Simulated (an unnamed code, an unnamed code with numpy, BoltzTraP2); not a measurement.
# Strain and the band edges of SnO2 (invented, CdI2 type)

What does a small strain do to the gap and valleys of SnO2 (invented, CdI2 type)? The cell was relaxed beforehand at this level; its volume lies 27.2 % under that of the starting entry.

Main program and level: unnamed code; DFT LDA, scalar-relativistic, plane waves, PAW.

Report form: the programs' logs are mostly left out.

## Step 1: The starting structure

It takes space group P-3m1 (No. 164, trigonal). The conventional cell has a = 3.176 Å, b = 3.176 Å, c = 4.477 Å, α = 90.00°, β = 90.00°, γ = 120.00°. Sn has 6 O at 2.08 Å nearest. Nearest to O lie 3 Sn at 2.08 Å. Farther neighbours and most contacts between anions are not listed.

## Step 2: Tighter thresholds

The runs that follow take small differences, which need a base closer to rest than an ordinary relaxation gives.

The input, input.yaml:

```yaml
crystal:
  lattice:
    - [3.1760073842, -2.759e-07, 0.0]
    - [-1.5880034532, 2.7505032152, 0.0]
    - [0.0, 0.0, 4.4772929378]
  atoms:
    - { symbol: Sn, position: [0.0, 0.0, 0.0] }
    - { symbol: O, position: [0.3333333333, 0.6666666667, 0.2207953709] }
    - { symbol: O, position: [0.6666666667, 0.3333333333, 0.7792046291] }
kpoints:
  mp_grid: { grid: [12, 12, 6] }
hamiltonian:
  xc: lda
scf:
  occupations: { method: fixed }
output:
  forces: true
  stress: true
  eigenvalues: true
relax:
  adjacent_minimum: "off"
  f_tol: 0.001
  max_steps: 60
  cell: { stress_tol: 0.01 }
```

On the command line:

```console
$ dft run input.yaml --threads 2 --pin off --max-ram 5120MiB --backend cpu --events-out ev --progress --plain --runs-dir out
```

Wall time 9 s (2 threads of Arm Neoverse V2, shared host); peak memory 0.34 GiB.

Little changed from the start: no atom moved by 0.005 Å and no cell edge by 0.1 %.

Numbers from this step:

| Property | Result |
| --- | --- |
| free energy | -6989.5296 eV |
| pressure | -0.003247 GPa |
| energy per atom | -2329.8432 eV |
| volume per atom | 13.03 Å³ |
| VBM k | 0.08333, 0.08333, 0 |
| CBM k | 0, 0, 0 |
| gap on the ground-state mesh | 1.953 eV |
| direct gap on the ground-state mesh | 2.027 eV |

## Step 3: Curvature at the band edges

Central differences along 13 directions give the curvature at each extremum. Two step lengths are used, which the caption names.

The input, input.yaml:

```yaml
crystal:
  lattice:
    - [3.1759513096, -2.759e-07, 0.0]
    - [-1.5879754159, 2.7504546532, 0.0]
    - [0.0, 0.0, 4.4737628305]
  atoms:
    - { symbol: Sn, position: [0.0, 0.0, 0.0] }
    - { symbol: O, position: [0.3333333333, 0.6666666667, 0.22097964] }
    - { symbol: O, position: [0.6666666667, 0.3333333333, 0.77902036] }
kpoints:
  mp_grid: { grid: [12, 12, 6] }
hamiltonian:
  xc: lda
scf:
  occupations: { method: gaussian, width: 0.01 }
  n_extra_bands: 9
output:
  eigenvalues: true
  eigenstates:
    kpoints:
      - [0.0, 0.0, 0.0]
      - [0.004043747, -0.002021873, 0.0]
      - [0.0, 0.003501988, 0.0]
      - [0.0, 0.0, 0.005696172]
      - [0.002859361, 0.001046599, 0.0]
      - [0.002859361, -0.003905959, 0.0]
      - [0.002859361, -0.00142968, 0.004027802]
      - [0.002859361, -0.00142968, -0.004027802]
      [... 151 more points cut here ...]
checkpoint:
  read: start.run
  write: ck
  compress: false
  write_wavefunctions: false
  write_every: 100000
```

Elapsed: 3.2 s, on 2 threads; peak memory 0.33 GiB; 6.2 s of CPU time.

This step gave:

- gap: 1.951 eV
- least direct gap at the extrema: 2.027 eV

Principal masses from central differences at 0.008 and 0.03 1/Å; none where several bands meet, where no mass tensor could be fitted or where the gap at the point is too small for a parabola. Band extrema:

| band | point | k1 | k2 | k3 | valleys in the zone | degeneracy | E - E_VBM (eV) | direct gap there (eV) | m1 (m_e) | m2 (m_e) | m3 (m_e) | DOS mass of one valley (m_e) | conductivity mass (m_e) | non-parabolicity (1/eV) |
| --- | --- | --- | --- | --- | --- | --- | --- | --- | --- | --- | --- | --- | --- | --- |
| conduction | Γ | 0 | 0 | 0 | 1 | 1 | 1.951 | 2.027 | 0.251 | 0.251 | 0.329 | 0.275 | 0.272 | - |
| valence | (0.08,0.1,0) | 0.0839 | 0.1048 | 5.00e-4 | 12 | 1 | 0 | 3.42 | 1.17 | 4.03 | 28.5 | 5.12 | 2.64 | - |
| valence | H | 0.3333 | 0.3333 | -0.5 | 2 | 2 | -0.0583 | 6.505 | - | - | - | - | - | - |

The refined gap is 1.951 eV, within a few meV of the value on the ground-state mesh.

## Step 4: Strained cell: uniform, +0.5 %

Uniform scaling of the cell gives the volume potentials and the stiffness against it.

The cell differs from the one that the last finished run ended in (a 3.176 → 3.192 Å, b 3.176 → 3.192 Å, c 4.474 → 4.496 Å).

The input, input.yaml:

```yaml
crystal:
  lattice:
    - [3.1918310661, -2.773e-07, 0.0]
    - [-1.595915293, 2.7642069265, 0.0]
    - [0.0, 0.0, 4.4961316446]
  atoms:
    - { symbol: Sn, position: [0.0, 0.0, 0.0] }
    - { symbol: O, position: [0.3333333333, 0.6666666667, 0.22097964] }
    - { symbol: O, position: [0.6666666667, 0.3333333333, 0.77902036] }
kpoints:
  mp_grid: { grid: [9, 9, 6] }
hamiltonian:
  xc: lda
scf:
  occupations: { method: gaussian, width: 0.01 }
  n_extra_bands: 6
output:
  forces: true
  stress: true
  eigenvalues: true
  eigenstates:
    kpoints:
      - [0.0, 0.0, 0.0]
      - [-0.188648616, 0.104753419, -0.000483395]
      - [-0.083895197, -0.104753419, -0.000483395]
      - [-0.188648616, 0.083895197, 0.000483395]
      - [-0.083895197, 0.188648616, 0.000483395]
      - [-0.104753419, -0.083895197, 0.000483395]
      - [0.104753419, -0.188648616, 0.000483395]
  write_potential: true
  volumetric_format: npy
relax:
  adjacent_minimum: "off"
  f_tol: 0.002
  max_steps: 30
```

It took 4.2 s on 2 threads; peak memory 0.32 GiB; 8 s of CPU time.

Relaxation path:

| step | energy less that of the first step (eV) | largest force component (eV/Å) |
| --- | --- | --- |
| 1 | 0.0000 | 0.1709 |
| 2 | -0.0020 | 0.0058 |
| 3 | -0.0020 | 0.0057 |
| 4 | -0.0020 | 0.0000 |

Forces are held to the 12 operations that the run works with; a distortion that breaks them can't arise in this run.

The atoms that moved most (Å):

| atom | dx | dy | dz | length |
| --- | --- | --- | --- | --- |
| O3 | 0.000 | 0.000 | 0.012 | 0.012 |
| O2 | 0.000 | 0.000 | -0.012 | 0.012 |

Final coordinates:

```cif
data_structure
_symmetry_space_group_name_H-M 'P 1'
_symmetry_Int_Tables_number 1
_cell_length_a 3.1918
_cell_length_b 3.1918
_cell_length_c 4.4961
_cell_angle_alpha 90.000
_cell_angle_beta 90.000
_cell_angle_gamma 120.000
_cell_volume 39.67
loop_
_atom_site_label
_atom_site_type_symbol
_atom_site_fract_x
_atom_site_fract_y
_atom_site_fract_z
_atom_site_occupancy
Sn1 Sn 0.00000 0.00000 0.00000 1
O2 O 0.33333 0.66667 0.21832 1
O3 O 0.66667 0.33333 0.78168 1
```

From the run's Fermi level; bands 1 to 13 are filled. Levels at the listed points:

| k1 | k2 | k3 | band 11 (eV) | band 12 (eV) | band 13 (eV) | band 14 (eV) | band 15 (eV) | band 16 (eV) |
| --- | --- | --- | --- | --- | --- | --- | --- | --- |
| 0 | 0 | 0 | -1.967 | -1.967 | -1.031 | 0.943 | 4.858 | 10.27 |
| -0.1886 | 0.1048 | -5.00e-4 | -2.086 | -1.929 | -0.941 | 2.404 | 5.859 | 8.665 |
| -0.0839 | -0.1048 | -5.00e-4 | -2.086 | -1.929 | -0.941 | 2.404 | 5.859 | 8.665 |
| -0.1886 | 0.0839 | 5.00e-4 | -2.086 | -1.929 | -0.941 | 2.404 | 5.859 | 8.665 |
| -0.0839 | 0.1886 | 5.00e-4 | -2.086 | -1.929 | -0.941 | 2.404 | 5.859 | 8.665 |
| -0.1048 | -0.0839 | 5.00e-4 | -2.086 | -1.929 | -0.941 | 2.404 | 5.859 | 8.665 |
| 0.1048 | -0.1886 | 5.00e-4 | -2.086 | -1.929 | -0.941 | 2.404 | 5.859 | 8.665 |

The pressure is -1.46 GPa.

## Step 5: Strained cell: uniform, -0.5 %

The opposite sign, so that central differences cancel the even orders.

The cell differs from the one that the last finished run ended in (a 3.192 → 3.160 Å, b 3.192 → 3.160 Å, c 4.496 → 4.451 Å).

Changes to input.yaml since step 4:

```diff
@@ -2,5 +2,5 @@
   lattice:
-    - [3.1918310661, -2.773e-07, 0.0]
-    - [-1.595915293, 2.7642069265, 0.0]
-    - [0.0, 0.0, 4.4961316446]
+    - [3.160071553, -2.745e-07, 0.0]
+    - [-1.5800355388, 2.7367023799, 0.0]
+    - [0.0, 0.0, 4.4513940163]
   atoms:
```

Elapsed: 3.2 s, on 2 threads; peak memory 0.33 GiB.

Step by step:

| step | energy less that of the first step (eV) | largest force component (eV/Å) |
| --- | --- | --- |
| 1 | 0.0000 | 0.1805 |
| 2 | -0.0021 | 0.0002 |
| 3 | -0.0021 | 0.0003 |

Forces are held to the 12 operations that the run works with; a distortion that breaks them can't arise in this run.

The atoms that moved most (Å):

| atom | dx | dy | dz | length |
| --- | --- | --- | --- | --- |
| O2 | 0.000 | 0.000 | 0.012 | 0.012 |
| O3 | 0.000 | 0.000 | -0.012 | 0.012 |

The relaxed structure:

```xyz
3
Lattice="3.1601 0.0000 0.0000 -1.5800 2.7367 0.0000 0.0000 0.0000 4.4514" Properties=species:S:1:pos:R:3 pbc="T T T"
Sn    0.0000    0.0000    0.0000
O     0.0000    1.8245    0.9955
O     1.5800    0.9122    3.4559
```

From the run's Fermi level; bands 1 to 13 are filled. Levels at the listed points:

| k1 | k2 | k3 | band 11 (eV) | band 12 (eV) | band 13 (eV) | band 14 (eV) | band 15 (eV) | band 16 (eV) |
| --- | --- | --- | --- | --- | --- | --- | --- | --- |
| 0 | 0 | 0 | -2.001 | -2.001 | -1.067 | 1.013 | 4.853 | 10.43 |
| -0.1886 | 0.1048 | -5.00e-4 | -2.148 | -1.987 | -1.006 | 2.489 | 5.916 | 8.798 |
| -0.0839 | -0.1048 | -5.00e-4 | -2.148 | -1.987 | -1.006 | 2.489 | 5.916 | 8.798 |
| -0.1886 | 0.0839 | 5.00e-4 | -2.148 | -1.987 | -1.006 | 2.489 | 5.916 | 8.798 |
| -0.0839 | 0.1886 | 5.00e-4 | -2.148 | -1.987 | -1.006 | 2.489 | 5.916 | 8.798 |
| -0.1048 | -0.0839 | 5.00e-4 | -2.148 | -1.987 | -1.006 | 2.489 | 5.916 | 8.798 |
| 0.1048 | -0.1886 | 5.00e-4 | -2.148 | -1.987 | -1.006 | 2.489 | 5.916 | 8.798 |

The pressure is 1.56 GPa.

## Step 6: Strained cell: along x, +0.5 %

A stretch along x gives the potentials and stresses for that axis.

The cell differs from the one that the last finished run ended in (a 3.160 → 3.192 Å, b 3.160 → 3.180 Å, c 4.451 → 4.474 Å).

Changes to input.yaml since step 5:

```diff
@@ -2,5 +2,5 @@
   lattice:
-    - [3.160071553, -2.745e-07, 0.0]
-    - [-1.5800355388, 2.7367023799, 0.0]
-    - [0.0, 0.0, 4.4513940163]
+    - [3.1918310661, -2.759e-07, 0.0]
+    - [-1.595915293, 2.7504546532, 0.0]
+    - [0.0, 0.0, 4.4737628305]
   atoms:
```

Elapsed: 6.6 s, on 2 threads; peak memory 0.37 GiB; 13 s of CPU time.

No atom moved by 0.005 Å in the relaxation.

From the run's Fermi level; bands 1 to 13 are filled. Levels at the listed points:

| k1 | k2 | k3 | band 11 (eV) | band 12 (eV) | band 13 (eV) | band 14 (eV) | band 15 (eV) | band 16 (eV) |
| --- | --- | --- | --- | --- | --- | --- | --- | --- |
| 0 | 0 | 0 | -1.988 | -1.97 | -1.032 | 0.9556 | 4.856 | 10.26 |
| -0.1886 | 0.1048 | -5.00e-4 | -2.099 | -1.938 | -0.9528 | 2.42 | 5.878 | 8.697 |
| -0.0839 | -0.1048 | -5.00e-4 | -2.101 | -1.952 | -0.9516 | 2.425 | 5.871 | 8.71 |
| -0.1886 | 0.0839 | 5.00e-4 | -2.099 | -1.938 | -0.9528 | 2.42 | 5.878 | 8.697 |
| -0.0839 | 0.1886 | 5.00e-4 | -2.101 | -1.952 | -0.9516 | 2.425 | 5.871 | 8.71 |
| -0.1048 | -0.0839 | 5.00e-4 | -2.107 | -1.944 | -0.9517 | 2.424 | 5.873 | 8.704 |
| 0.1048 | -0.1886 | 5.00e-4 | -2.107 | -1.944 | -0.9517 | 2.424 | 5.873 | 8.704 |

## Step 7: Strained cell: along x, -0.5 %

The cell differs from the one that the last finished run ended in (a 3.192 → 3.160 Å, b 3.180 → 3.172 Å, γ 120.1 → 119.9°).

Changes to input.yaml since step 6:

```diff
@@ -2,4 +2,4 @@
   lattice:
-    - [3.1918310661, -2.759e-07, 0.0]
-    - [-1.595915293, 2.7504546532, 0.0]
+    - [3.160071553, -2.759e-07, 0.0]
+    - [-1.5800355388, 2.7504546532, 0.0]
     - [0.0, 0.0, 4.4737628305]
```

Wall time 8.2 s (2 threads); peak memory 0.36 GiB; 16 s of CPU time.

Hardly anything moved in the relaxation; the energy changed by under 0.2 meV an atom.

From the run's Fermi level; bands 1 to 13 are filled. Levels at the listed points:

| k1 | k2 | k3 | band 11 (eV) | band 12 (eV) | band 13 (eV) | band 14 (eV) | band 15 (eV) | band 16 (eV) |
| --- | --- | --- | --- | --- | --- | --- | --- | --- |
| 0 | 0 | 0 | -1.999 | -1.98 | -1.067 | 1 | 4.854 | 10.35 |
| -0.1886 | 0.1048 | -5.00e-4 | -2.136 | -1.977 | -0.9947 | 2.473 | 5.897 | 8.766 |
| -0.0839 | -0.1048 | -5.00e-4 | -2.134 | -1.963 | -0.9961 | 2.467 | 5.903 | 8.754 |
| -0.1886 | 0.0839 | 5.00e-4 | -2.136 | -1.977 | -0.9947 | 2.473 | 5.897 | 8.766 |
| -0.0839 | 0.1886 | 5.00e-4 | -2.134 | -1.963 | -0.9961 | 2.467 | 5.903 | 8.754 |
| -0.1048 | -0.0839 | 5.00e-4 | -2.127 | -1.972 | -0.9957 | 2.468 | 5.901 | 8.76 |
| 0.1048 | -0.1886 | 5.00e-4 | -2.127 | -1.972 | -0.9957 | 2.468 | 5.901 | 8.76 |

## Step 8: Strained cell: along z, +0.5 %

A stretch along z gives the potentials and stresses for that axis.

The cell differs from the one that the last finished run ended in (a 3.160 → 3.176 Å, c 4.474 → 4.496 Å; other edges change by under 0.2 %).

Changes to input.yaml since step 7:

```diff
@@ -2,5 +2,5 @@
   lattice:
-    - [3.160071553, -2.759e-07, 0.0]
-    - [-1.5800355388, 2.7504546532, 0.0]
-    - [0.0, 0.0, 4.4737628305]
+    - [3.1759513096, -2.759e-07, 0.0]
+    - [-1.5879754159, 2.7504546532, 0.0]
+    - [0.0, 0.0, 4.4961316446]
   atoms:
```

Wall time 3.2 s (2 threads); peak memory 0.32 GiB.

From the run's Fermi level; bands 1 to 13 are filled. Levels at the listed points:

| k1 | k2 | k3 | band 11 (eV) | band 12 (eV) | band 13 (eV) | band 14 (eV) | band 15 (eV) | band 16 (eV) |
| --- | --- | --- | --- | --- | --- | --- | --- | --- |
| 0 | 0 | 0 | -1.978 | -1.978 | -1.067 | 0.9877 | 4.856 | 10.35 |
| -0.1886 | 0.1048 | -5.00e-4 | -2.117 | -1.955 | -0.9848 | 2.45 | 5.885 | 8.721 |
| -0.0839 | -0.1048 | -5.00e-4 | -2.117 | -1.955 | -0.9848 | 2.45 | 5.885 | 8.721 |
| -0.1886 | 0.0839 | 5.00e-4 | -2.117 | -1.955 | -0.9848 | 2.45 | 5.885 | 8.721 |
| -0.0839 | 0.1886 | 5.00e-4 | -2.117 | -1.955 | -0.9848 | 2.45 | 5.885 | 8.721 |
| -0.1048 | -0.0839 | 5.00e-4 | -2.117 | -1.955 | -0.9848 | 2.45 | 5.885 | 8.721 |
| 0.1048 | -0.1886 | 5.00e-4 | -2.117 | -1.955 | -0.9848 | 2.45 | 5.885 | 8.721 |

## Step 9: Strained cell: along z, -0.5 %

The cell differs from the one that the last finished run ended in (c 4.496 → 4.451 Å).

Changes to input.yaml since step 8:

```diff
@@ -4,3 +4,3 @@
     - [-1.5879754159, 2.7504546532, 0.0]
-    - [0.0, 0.0, 4.4961316446]
+    - [0.0, 0.0, 4.4513940163]
   atoms:
```

The job ended after 3.2 s (2 threads; peak memory 0.32 GiB).

From the run's Fermi level; bands 1 to 13 are filled. Levels at the listed points:

| k1 | k2 | k3 | band 11 (eV) | band 12 (eV) | band 13 (eV) | band 14 (eV) | band 15 (eV) | band 16 (eV) |
| --- | --- | --- | --- | --- | --- | --- | --- | --- |
| 0 | 0 | 0 | -1.99 | -1.99 | -1.031 | 0.9683 | 4.855 | 10.35 |
| -0.1886 | 0.1048 | -5.00e-4 | -2.118 | -1.961 | -0.9625 | 2.442 | 5.89 | 8.741 |
| -0.0839 | -0.1048 | -5.00e-4 | -2.118 | -1.961 | -0.9625 | 2.442 | 5.89 | 8.741 |
| -0.1886 | 0.0839 | 5.00e-4 | -2.118 | -1.961 | -0.9625 | 2.442 | 5.89 | 8.741 |
| -0.0839 | 0.1886 | 5.00e-4 | -2.118 | -1.961 | -0.9625 | 2.442 | 5.89 | 8.741 |
| -0.1048 | -0.0839 | 5.00e-4 | -2.118 | -1.961 | -0.9625 | 2.442 | 5.89 | 8.741 |
| 0.1048 | -0.1886 | 5.00e-4 | -2.118 | -1.961 | -0.9625 | 2.442 | 5.89 | 8.741 |

## Step 10: Deformation potentials

Levels of different cells share no zero. Differences between bands need none; single edges are taken against the potential at the nuclei.

This step: DFT LDA, scalar-relativistic, plane waves, PAW (unnamed code with numpy post-processing).

This step gave:

* conduction volume potential: -4.216 eV, from the electrostatic potential at the nuclei
* valence volume potential: 0.281 eV, from the electrostatic potential at the nuclei
* longitudinal constants: 314.1, 314.1, 26.6 GPa, along x, y and z of the run's Cartesian frame, ions relaxed
* modulus for uniform scaling (Voigt): 100.6 GPa
* bulk modulus: 25.9 GPa
* volume deformation potential of the gap: -4.497 eV, dE_gap/dlnV
* pressure coefficient of the gap: -127.4 meV/GPa

Central differences at +-0.005; hydro per unit volume strain; mean over a degenerate set; potential at the nuclei: smooth potential under a Gaussian of 0.2 Å, mean over atoms; neither reference gives absolute potentials. Deformation, by row:

| strain | band | point | kx (Å⁻¹) | ky (Å⁻¹) | kz (Å⁻¹) | dE/d(strain), from the electrostatic potential at the nuclei (eV) | the same from the deepest semicore band (eV) | lowest branch less the mean (eV) | highest branch less the mean (eV) |
| --- | --- | --- | --- | --- | --- | --- | --- | --- | --- |
| hydro | conduction | Γ | 0 | 0 | 0 | -4.216 | - | - | - |
| hydro | valence | (0.08,0.1,0) | -0.373 | 0.024 | -0.001 | 0.281 | - | - | - |
| xx | conduction | Γ | 0 | 0 | 0 | -7.112 | - | - | - |
| xx | valence | (0.08,0.1,0) | -0.373 | 0.024 | -0.001 | 1.52 | - | - | - |
| xx | valence | (0.08,0.1,0) | -0.166 | -0.335 | -0.001 | 1.774 | - | - | - |
| xx | valence | (0.08,0.1,0) | -0.207 | -0.311 | 0.001 | 1.725 | - | - | - |
| zz | conduction | Γ | 0 | 0 | 0 | 1.619 | - | - | - |
| zz | valence | (0.08,0.1,0) | -0.373 | 0.024 | -0.001 | -2.555 | - | - | - |

One per cent more volume, by uniform scaling, moves the gap of 1.95 eV by -45 meV.

## Step 11: Results

```yaml
conduction_volume_potential: -4.216 eV, from the electrostatic potential at the nuclei
valence_volume_potential: 0.281 eV, from the electrostatic potential at the nuclei
longitudinal_constants: 314.1, 314.1, 26.6 GPa, along x, y and z of the run's Cartesian frame, ions relaxed
modulus_for_uniform_scaling_voigt: 100.6 GPa
bulk_modulus: 25.9 GPa
volume_deformation_potential_of_the_gap: -4.497 eV, dE_gap/dlnV
pressure_coefficient_of_the_gap: -127.4 meV/GPa
```

**Reading.** The gap changes by -4.50 eV per unit of uniform volume strain, and by -127 meV per GPa of hydrostatic pressure. Uniform shrinking of the cell opens the gap. Pressure strains the axes unevenly, the soft one most, so the pressure coefficient follows from the strain along each axis and is not the volume potential over the bulk modulus. Differences between bands need no reference. Shifts of a single edge depend on the reference, and the one used here is not absolute. Spin–orbit coupling is left out, which can shift and split bands of the heavier elements. The structure was built on a prototype and is not known to exist; its stability against other structures was not tested. A valley off the symmetry points is so flat that its masses mean little at room temperature. Heavy hole masses rest on level differences of a few meV, which the changing plane-wave count disturbs at this cutoff; they can be off by a quarter. Below cubic symmetry pressure strains the axes unequally, so the pressure coefficient is built from the potentials along the axes and differs from −a/B.

[Launcher and loader lines and one remark on files are left out of these logs.]

[Logs are printed without paths, hosts, clocks, repeated set-up lines and the standing remarks that a program may print on its own settings, such as how far it seeks lower states.]

[Hosts, paths, dates, database ids (printed as entryN), source tags and the programs' standing remarks are cut or masked in the printed files.]
